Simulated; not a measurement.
Consider MoCl2 (1T sheet).

The cell holds 3 atoms: 1 Mo and 2 Cl. Cell: a = 3.178 Å, b = 3.178 Å, c = 30.112 Å, α = 90.0°, β = 90.0°, γ = 120.0°. Vacuum lies along c.

```xyz
3
Lattice="0.0000 2.2475 2.2475 2.2475 -2.2475 0.0000 17.3850 17.3850 -17.3850" Properties=species:S:1:pos:R:3
Mo    5.5298    5.5298   -5.5298
Cl    8.0012    5.7537   -5.7537
Cl    5.3059    5.3059   -3.0585
```

The structure was relaxed with PBE. The structure was generated from a model, not taken from a measurement. The runs that relaxed it are not among those shown. The program's search for lower electronic states was switched off, so nothing shows that the state found is the lowest. PAW set soft_2, made with PBE.

A constrained-RPA run (non-magnetic PBE; Mo t2g, bands v2 to c1, 6×6×1 mesh, medium accuracy) builds 3 functions on bands 4.1 eV wide, with 4.0 electrons in the window. The bare on-site interaction is 10.6 eV and the bare J 0.38 eV.

Q: What U and J survive the screening?

On the Mo t2g shell, U = 3.02 eV (28 % of the bare value), U′ = 2.46 eV, J = 0.25 eV.

The parent state is non-magnetic and the interaction static (zero frequency); U depends on the window and the orbitals, so it belongs to this model alone.

Measured cost: 30 s on 8 threads of Arm Neoverse V2, shared host (SCF and constrained RPA, PBE, MoCl2, 3 atoms, k-mesh 12×12×1, cutoff 420 eV, screening k-mesh 6×6×1).

[Paths, hosts, dates, memory and timing lines, banners, echoed tables and standing remarks are left out of the program output.]

[Logs are printed without paths, hosts, clocks, repeated set-up lines and the standing remarks that a program may print on its own settings, such as how far it seeks lower states.]

[Runs of the session that timed out or met a known fault of the program may be left out.]

[Hosts, paths, dates, database ids (printed as entryN), source tags and the programs' standing remarks are cut or masked in the printed files.]
